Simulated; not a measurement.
# Electron–phonon scattering in TiAl3 (I4/mmm)

How good a conductor is TiAl3 (I4/mmm) when only phonons scatter, and how much computing does the answer need?

Method: DFT PBE, scalar-relativistic, plane waves, PAW; PAW set soft_1.

**1. Set-up**

Symmetry: I4/mmm, No. 139, tetragonal system. Conventional cell: a = 3.822 Å, b = 3.822 Å, c = 8.561 Å, α = 90.00°, β = 90.00°, γ = 90.00°. Nearest to Ti lie 12 Al at 2.70 to 2.87 Å. Nearest to Al lie 4 Ti at 2.70 Å and 8 Al at 2.87 Å. Nearest to Al lie 8 Al at 2.70 to 2.87 Å and 4 Ti at 2.87 Å. Farther neighbours are not listed.

Coordinates:

```cif
data_structure
_symmetry_space_group_name_H-M 'P 1'
_symmetry_Int_Tables_number 1
_cell_length_a 5.0625
_cell_length_b 5.0625
_cell_length_c 5.0625
_cell_angle_alpha 135.642
_cell_angle_beta 135.642
_cell_angle_gamma 64.535
_cell_volume 62.54
loop_
_atom_site_label
_atom_site_type_symbol
_atom_site_fract_x
_atom_site_fract_y
_atom_site_fract_z
_atom_site_occupancy
Ti1 Ti 0.00000 0.00000 0.00000 1
Al2 Al 0.50000 0.50000 0.00000 1
Al3 Al 0.75000 0.25000 0.50000 1
Al4 Al 0.25000 0.75000 0.50000 1
```

**2. Relaxing cell and atoms**

Lattice constant and positions set the bands and the force constants, so the cell is relaxed first.

Input file input.yaml:

```yaml
crystal:
  lattice:
    - [-1.9111067713, 1.9111067713, 4.2806687947]
    - [1.9111067713, -1.9111067713, 4.2806687947]
    - [1.9111067713, 1.9111067713, -4.2806687947]
  atoms:
    - { symbol: Ti, position: [0.0, 0.0, 0.0] }
    - { symbol: Al, position: [0.5, 0.5, 0.0] }
    - { symbol: Al, position: [0.75, 0.25, 0.5] }
    - { symbol: Al, position: [0.25, 0.75, 0.5] }
kpoints:
  mp_grid: { grid: [12, 12, 12] }
hamiltonian:
  xc: pbe
  pseudopotentials: { kind: paw, paw: { folder: soft_1 } }
scf:
  occupations: { method: gaussian, width: 0.1 }
output:
  forces: true
  stress: true
  eigenvalues: true
relax:
  adjacent_minimum: "off"
  f_tol: 0.005
  max_steps: 80
  cell: { stress_tol: 0.05 }
```

Command:

```bash
$ dft run input.yaml --threads 16 --pin off --max-ram 92160MiB --backend cuda --events-out ev --progress --plain --runs-dir out --max-vram 78GiB
```

Numbers of over 12 decimals in the logs are rounded to 6 here.

The program printed:

```text
Engine: dft, aarch64-unknown-linux-gnu
Pseudopotentials: kind: paw
Pseudopotential: Ti, paw, valence charge 12, recommended cutoff 420 eV (normal), soft_1/Ti.paw
Pseudopotential: Al, paw, valence charge 3, recommended cutoff 420 eV (normal), soft_1/Al.paw
Functional definition: PBE
  parameter kappa = 0.804
  parameter beta = 0.066725
  exchange = pbe_x(kappa = kappa, mu = beta*pi^2/3)
  correlation = pbe_c(beta = beta)
[...]
Crystal: 4 atoms, lattice volume = 62.538 Å³
Basis set: ecut = 420 eV, 1203 PW (Γ), exchange–correlation on 72×72×72 points (8 copies of the dense FFT grid, shifted against one another)
Bands: 15, of which v1, the nominal top of the filled ones, is band 11 counted from 1 (10 counted from 0)
Symmetry: 16 space group operations
Space group: I4/mmm (ITA 139), of the structure as read, at distance tolerance 4.0e-5 Å
k-points: 163 of 1728
Non-local potential: Ti, projectors of the file, l = 0: 3, l = 1: 2, l = 2: 3, l = 3: 1
Non-local potential: Al, projectors of the file, l = 0: 2, l = 1: 2, l = 2: 1
PAW form: soft (Blöchl's): semilocal exchange-correlation on the pseudo side does not see the compensation charge
PAW one-centre angular grid: Ti, 590 points (default); XC on 64 Gauss nodes
PAW one-centre angular grid: Al, 110 points (default); XC on 64 Gauss nodes
Initial density: superposition of atomic densities (chi_scale 0.1, normalization cell, long waves kept (reshape's long-wave potential 0.00 eV rms))
Initial wavefunctions: pseudopotential atomic-orbital guess
[...]
Functional: x = pbe(κ = 0.804, μ = 0.219515), c = pbe(β = 0.066725)
SCF iter   1: F=—  HF=-4114.041448 eV  |F-HF|=—  |Δ(HF+E_count)|=         —  Δρ=2.92e-2  dr2=6.23e-1  ethr=3.10e-3  ⟨swp⟩=5.1  Hψ=12652  notcnv=0
preconditioner: auto → Kerker (q_TF=auto, 2.275 Å⁻¹)  [metal: Δε(μ)=0.000 eV  Ē_g=5.572 eV  σ=0.100 eV  W_gap=0.00  n_scr=10 (ndim 8)  ℏωp=16.9 eV  f_vac=0.000  D(μ)=1.71/eV (n_scr^D=10)]
SCF iter   2: F=—  HF=-4113.896224 eV  |F-HF|=—  |Δ(HF+E_count)|=   1.45e-1  Δρ=1.86e-2  dr2=2.80e-1  ethr=2.97e-3  ⟨swp⟩=2.0  Hψ=4423  notcnv=0
[...]
SCF iter   7: F=-4113.761444 eV  HF=-4113.761444 eV  |F-HF|=2.34e-9  |Δ(HF+E_count)|=   2.28e-8  Δρ=2.69e-6  dr2=4.47e-9  ethr=4.76e-10  ⟨swp⟩=4.1  Hψ=10258  notcnv=0
SCF 1 converged in 7 iterations: F = -4113.761444 eV  dr2 = 4.47e-9
  greatest PAW one-centre occupation: 0.999 electrons in one spin orbital (limit 2), on the Ti atom at site 0 (counted from 0), in its partial waves of l = 0
relax step   1: F+E_penalty+E_count = -4113.76144384 eV  Δ(F+E_penalty+E_count) = +0.000e0 eV  max|allowed force component| = 5.204e-18 eV/Å  Δτ_max = 0.0000 Å  P = +2.075 GPa  Ω = 62.538 Å³  (7 SCF iters, dr2 threshold 1.00e-7 eV, accepted)
[...]
Crystal: 4 atoms, lattice volume = 64.201 Å³
Basis set: ecut = 420 eV, 1299 PW (Γ), exchange–correlation on 72×72×72 points (8 copies of the dense FFT grid, shifted against one another)
[...]
iter 1 solved again at ethr=3.66e-6 eV; its pass at ethr=3.10e-3 eV (dr2=7.68e-4 eV) is discarded
SCF iter   1: F=—  HF=-4113.767507 eV  |F-HF|=—  |Δ(HF+E_count)|=         —  Δρ=8.23e-4  dr2=6.65e-4  ethr=3.66e-6  ⟨swp⟩=1.2  Hψ=15225  notcnv=0
preconditioner: auto → Kerker (q_TF=auto, 2.265 Å⁻¹)  [metal: Δε(μ)=0.013 eV  Ē_g=5.438 eV  σ=0.100 eV  W_gap=0.07  n_scr=10 (ndim 8)  ℏωp=16.7 eV  f_vac=0.000  D(μ)=1.77/eV (n_scr^D=10)]
SCF iter   2: F=—  HF=-4113.767249 eV  |F-HF|=—  |Δ(HF+E_count)|=   2.58e-4  Δρ=5.55e-4  dr2=3.34e-4  ethr=3.17e-6  ⟨swp⟩=1.0  Hψ=2445  notcnv=0
[...]
SCF iter   6: F=-4113.767126 eV  HF=-4113.767126 eV  |F-HF|=2.59e-10  |Δ(HF+E_count)|=   2.71e-9  Δρ=9.51e-7  dr2=4.40e-10  ethr=1.16e-10  ⟨swp⟩=1.7  Hψ=6946  notcnv=0
SCF 2 converged in 6 iterations: F = -4113.767126 eV  dr2 = 4.40e-10
relax step   2: F+E_penalty+E_count = -4113.76712553 eV  Δ(F+E_penalty+E_count) = -5.682e-3 eV  max|allowed force component| = 1.041e-17 eV/Å  Δτ_max = 0.0000 Å  P = -0.756 GPa  Ω = 64.201 Å³  energy of the carried Pulay correction = -4.298e-4 eV  (6 SCF iters, dr2 threshold 4.00e-7 eV, accepted)
[...]
Crystal: 4 atoms, lattice volume = 63.742 Å³
[...]
iter 1 solved again at ethr=2.76e-7 eV; its pass at ethr=3.10e-3 eV (dr2=5.79e-5 eV) is discarded
[...]
SCF iter   6: F=-4113.768718 eV  HF=-4113.768718 eV  |F-HF|=2.73e-11  |Δ(HF+E_count)|=  5.55e-10  Δρ=3.42e-7  dr2=4.96e-11  ethr=1.33e-11  ⟨swp⟩=1.0  Hψ=6267  notcnv=0
SCF 3 converged in 6 iterations: F = -4113.768718 eV  dr2 = 4.96e-11
relax step   3: F+E_penalty+E_count = -4113.76871805 eV  Δ(F+E_penalty+E_count) = -1.593e-3 eV  max|allowed force component| = 9.541e-18 eV/Å  Δτ_max = 0.0000 Å  P = -0.024 GPa  Ω = 63.742 Å³  energy of the carried Pulay correction = -3.105e-4 eV  (6 SCF iters, dr2 threshold 4.00e-7 eV, accepted)
[...]
iter 1 solved again at ethr=5.83e-8 eV; its pass at ethr=3.10e-3 eV (dr2=1.22e-5 eV) is discarded
SCF iter   1: F=—  HF=-4113.768956 eV  |F-HF|=—  |Δ(HF+E_count)|=         —  Δρ=3.94e-5  dr2=3.55e-8  ethr=5.83e-8  ⟨swp⟩=3.0  Hψ=19743  notcnv=0
[...]
SCF iter   2: F=—  HF=-4113.769043 eV  |F-HF|=—  |Δ(HF+E_count)|=   8.70e-5  Δρ=2.02e-5  dr2=1.45e-8  ethr=1.69e-10  ⟨swp⟩=2.2  Hψ=3980  notcnv=0
SCF iter   3: F=—  HF=-4113.769043 eV  |F-HF|=—  |Δ(HF+E_count)|=   4.69e-7  Δρ=1.34e-6  dr2=1.79e-10  ethr=6.92e-11  ⟨swp⟩=2.9  Hψ=4017  notcnv=0
SCF iter   4: F=—  HF=-4113.769043 eV  |F-HF|=—  |Δ(HF+E_count)|=   1.64e-9  Δρ=2.66e-7  dr2=4.87e-11  ethr=1.00e-12  ⟨swp⟩=2.9  Hψ=4146  notcnv=0
iter 5 did not close the SCF: its close was put off for the readings that it lacked (scf_convergence_deferred on its scf_iter line)
SCF iter   5: F=-4113.769043 eV  HF=-4113.769043 eV  |F-HF|=9.09e-13  |Δ(HF+E_count)|=  1.00e-11  Δρ=3.88e-8  dr2=7.25e-13  ethr=1.00e-12  ⟨swp⟩=1.0  Hψ=2445  notcnv=0
SCF iter   6: F=-4113.769043 eV  HF=-4113.769043 eV  |F-HF|=9.09e-13  |Δ(HF+E_count)|=  1.82e-12  Δρ=6.09e-9  dr2=1.60e-14  ethr=1.00e-12  ⟨swp⟩=1.9  Hψ=6188  notcnv=0
SCF 4 converged in 6 iterations: F = -4113.769043 eV  dr2 = 1.60e-14
relax step   4: F+E_penalty+E_count = -4113.76904314 eV  Δ(F+E_penalty+E_count) = -3.251e-4 eV  max|allowed force component| = 2.602e-18 eV/Å  Δτ_max = 0.0000 Å  P = -0.019 GPa  Ω = 63.742 Å³  stress off target by 2.72e-2 GPa  SCF on the basis re-selected at this cell (its energy is not comparable with the rows above)  (6 SCF iters)
basis re-selected at this cell: Δ(F+E_penalty+E_count) = -3.251e-4 eV, ΔP = +0.005 GPa vs the last step (what re-selecting the basis moved, of the pressure what is left beyond the Pulay correction that the steps carried, after the strain that the cell walked since its last selection, with what the two solves' SCF thresholds leave and, on support functions, any second-order correction that the steps lacked; it is no m [...]
SCF converged after 6 iterations
Free energy (F): -4113.769043 eV
Harris-Foulkes:  -4113.769043 eV  (|F-HF|=9.09e-13)
Internal energy: -4113.760106 eV  (E = F + TS)
E sigma→0 (E₀):  -4113.764575 eV
Entropy (-TS):   -0.008937 eV (-2.234 meV/atom)
Fermi energy:    9.453569 eV
--- Per-component energies (eV) ---
  E_band       = -155.194265
  E_kinetic    = 349.951306
  E_local      = -1254.779141  (includes V_loc(G=0)·N_el)
  E_nonlocal   = 91.962271
  E_hartree    = 538.212846
  E_xc         = -230.222379
  E_vxc        = -234.295190  (∫ρ·V_xc dr)
  E_paw        = -2450.922555  (= ΣΔE_a)
  E_vpaw       = -184.459118  (= ΣTr[D̂ρ^β])
  E_aug_tail   = -0.000084  (compensation charges beyond the density's cutoff)
  E_ewald      = -1157.962369
  E_smearing   = -0.008937  (= −TS)
  E_closure    = 0.000000  (closes the sum)
  Σ components = -4113.769043   (vs F -4113.769043, Δ=0.00e0)
--- Forces (eV/Å), atoms counted from 1 ---
  atom   1  Ti     0.00000000     0.00000000    -0.00000000
  atom   2  Al    -0.00000000    -0.00000000     0.00000000
  atom   3  Al     0.00000000     0.00000000     0.00000000
  atom   4  Al     0.00000000     0.00000000     0.00000000
  max |Σ_I F_I| component: 3.47e-18 eV/Å
--- Stress (GPa, compression-positive) ---
       -0.014443       0.000000       0.000000
        0.000000      -0.014443      -0.000000
        0.000000       0.000000      -0.027159
  P = ⅓ Tr σ = -0.0187 GPa (-0.187 kbar)
--- Band table (eV; the first three rows and the last of 163) ---
  k-point 0: bands = [... 7 lower, 8.0855, 8.2490, 8.2490, 10.2781, 11.1695, 11.1695, 11.6845, 11.8136]
  k-point 1: bands = [... 7 lower, 7.8183, 7.9293, 8.2354, 9.6687, 11.3187, 11.3464, 11.4625, 12.1875]
  k-point 2: bands = [... 7 lower, 7.0346, 7.5896, 8.2140, 8.6100, 11.3233, 11.5104, 11.5610, 12.5163]
  k-point 162: bands = [... 7 lower, 8.5351, 8.5351, 9.2291, 10.1596, 10.1596, 10.3932, 12.4963, 14.0763]
--- Relaxed structure (3 steps of the walk, 3 accepted, 1 SCFs on fresh bases) ---
  F+E_penalty+E_count = -4113.76904314 eV   max|allowed force component| = 2.602e-18 eV/Å   (the final SCF, on the basis selected at the relaxed cell)
  cell:  # Å, volume = 63.7421 Å³
    - [-1.922797, 1.922797, 4.310221]
    - [1.922797, -1.922797, 4.310221]
    - [1.922797, 1.922797, -4.310221]
  atoms:
    - { symbol: Ti, position: [0, 0, 0] }
    - { symbol: Al, position: [0.5, 0.5, 0] }
    - { symbol: Al, position: [0.75, 0.25, 0.5] }
    - { symbol: Al, position: [0.25, 0.75, 0.5] }
```

The job ended after 3.2 s (1 × NVIDIA GB200 with 16 threads of Arm Neoverse V2, shared host; peak memory 1.1 GiB; 13 s of CPU time).

The steps of the relaxation:

| step | energy less that of the first step (eV) | largest force component (eV/Å) | pressure (GPa) | volume (Å³) |
| --- | --- | --- | --- | --- |
| 1 | 0.0000 | 0.0000 | 2.07 | 62.54 |
| 2 | -0.0057 | 0.0000 | -0.76 | 64.20 |
| 3 | -0.0073 | 0.0000 | -0.02 | 63.74 |
| 4* | -0.0076 | 0.0000 | -0.02 | 63.74 |

Relaxation steps marked * repeat the geometry before them on a plane-wave basis chosen anew for their cell, so energy and pressure can jump there.

The run keeps the 16 symmetry operations that it works with, so distortions that break them were not tested.

```csv
"conventional cell, symmetrised",before,after,change
a (Å),3.822,3.846,+0.6 %
b (Å),3.822,3.846,+0.6 %
c (Å),8.561,8.620,+0.7 %
volume (Å³/atom),15.63,15.94,+1.9 %
```

Numbers from this step:

- pressure: -0.01868 GPa
- volume per atom: 15.94 Å³/atom
- metallic on mesh: yes
- gap on the k-mesh: 0 eV

The largest force is now zero by symmetry and the largest stress component 0.027 GPa.

**3. Relaxing tightly for phonons**

No force is left; the cell is relaxed once more with another smearing and tight thresholds.

input.yaml, the sections that differ from step 2:

```yaml
crystal:
  lattice:
    - [-1.9227974569, 1.9227974569, 4.3102212806]
    - [1.9227974569, -1.9227974569, 4.3102212806]
    - [1.9227974569, 1.9227974569, -4.3102212806]
  atoms:
    - { symbol: Ti, position: [0.0, 0.0, 0.0] }
    - { symbol: Al, position: [0.5, 0.5, 0.0] }
    - { symbol: Al, position: [0.75, 0.25, 0.5] }
    - { symbol: Al, position: [0.25, 0.75, 0.5] }
scf:
  occupations: { method: methfessel_paxton, width: 0.2 }
relax:
  adjacent_minimum: "off"
  f_tol: 0.001
  max_steps: 60
  cell: { stress_tol: 0.01 }
# kpoints, hamiltonian, output: as in step 2
```

The program printed:

```text
[the first part of the log is left out]
  E_vpaw       = -184.459181  (= ΣTr[D̂ρ^β])
  E_aug_tail   = -0.000085  (compensation charges beyond the density's cutoff)
  E_ewald      = -1158.064454
  E_smearing   = 0.001068  (= −TS)
  E_closure    = 0.000000  (closes the sum)
  Σ components = -4113.764506   (vs F -4113.764506, Δ=0.00e0)
[...]
--- Stress (GPa, compression-positive) ---
       -0.000020       0.000000       0.000000
        0.000000      -0.000020       0.000000
        0.000000       0.000000       0.000528
  P = ⅓ Tr σ = 0.0002 GPa (0.002 kbar)
--- Band table (eV; the first three rows and the last of 163) ---
[...]
--- Relaxed structure (3 steps of the walk, 3 accepted, 1 SCFs on fresh bases) ---
[...]
cell:  # Å, volume = 63.7230 Å³
    - [-1.922440, 1.922440, 4.310531]
    - [1.922440, -1.922440, 4.310531]
    - [1.922440, 1.922440, -4.310531]
  atoms:
    - { symbol: Ti, position: [0, 0, 0] }
    - { symbol: Al, position: [0.5, 0.5, 0] }
    - { symbol: Al, position: [0.75, 0.250000, 0.500000] }
    - { symbol: Al, position: [0.250000, 0.75, 0.500000] }
```

It took 3.1 s on 1 × NVIDIA GB200 with 16 threads; peak memory 1.2 GiB; 13 s of CPU time.

Little changed from the start: no atom moved by 0.005 Å and no cell edge by 0.1 %.

Numbers from this step:

```
pressure        : 1.62e-4 GPa
volume per atom : 15.93 Å³/atom
```

The largest force is now zero by symmetry and the largest stress component 5.3e-4 GPa, small enough for phonons.

[end of part 1 of 3]

[Logs are printed without paths, hosts, clocks, repeated set-up lines and the standing remarks that a program may print on its own settings, such as how far it seeks lower states.]

[Hosts, paths, dates, database ids (printed as entryN), source tags and the programs' standing remarks are cut or masked in the printed files.]
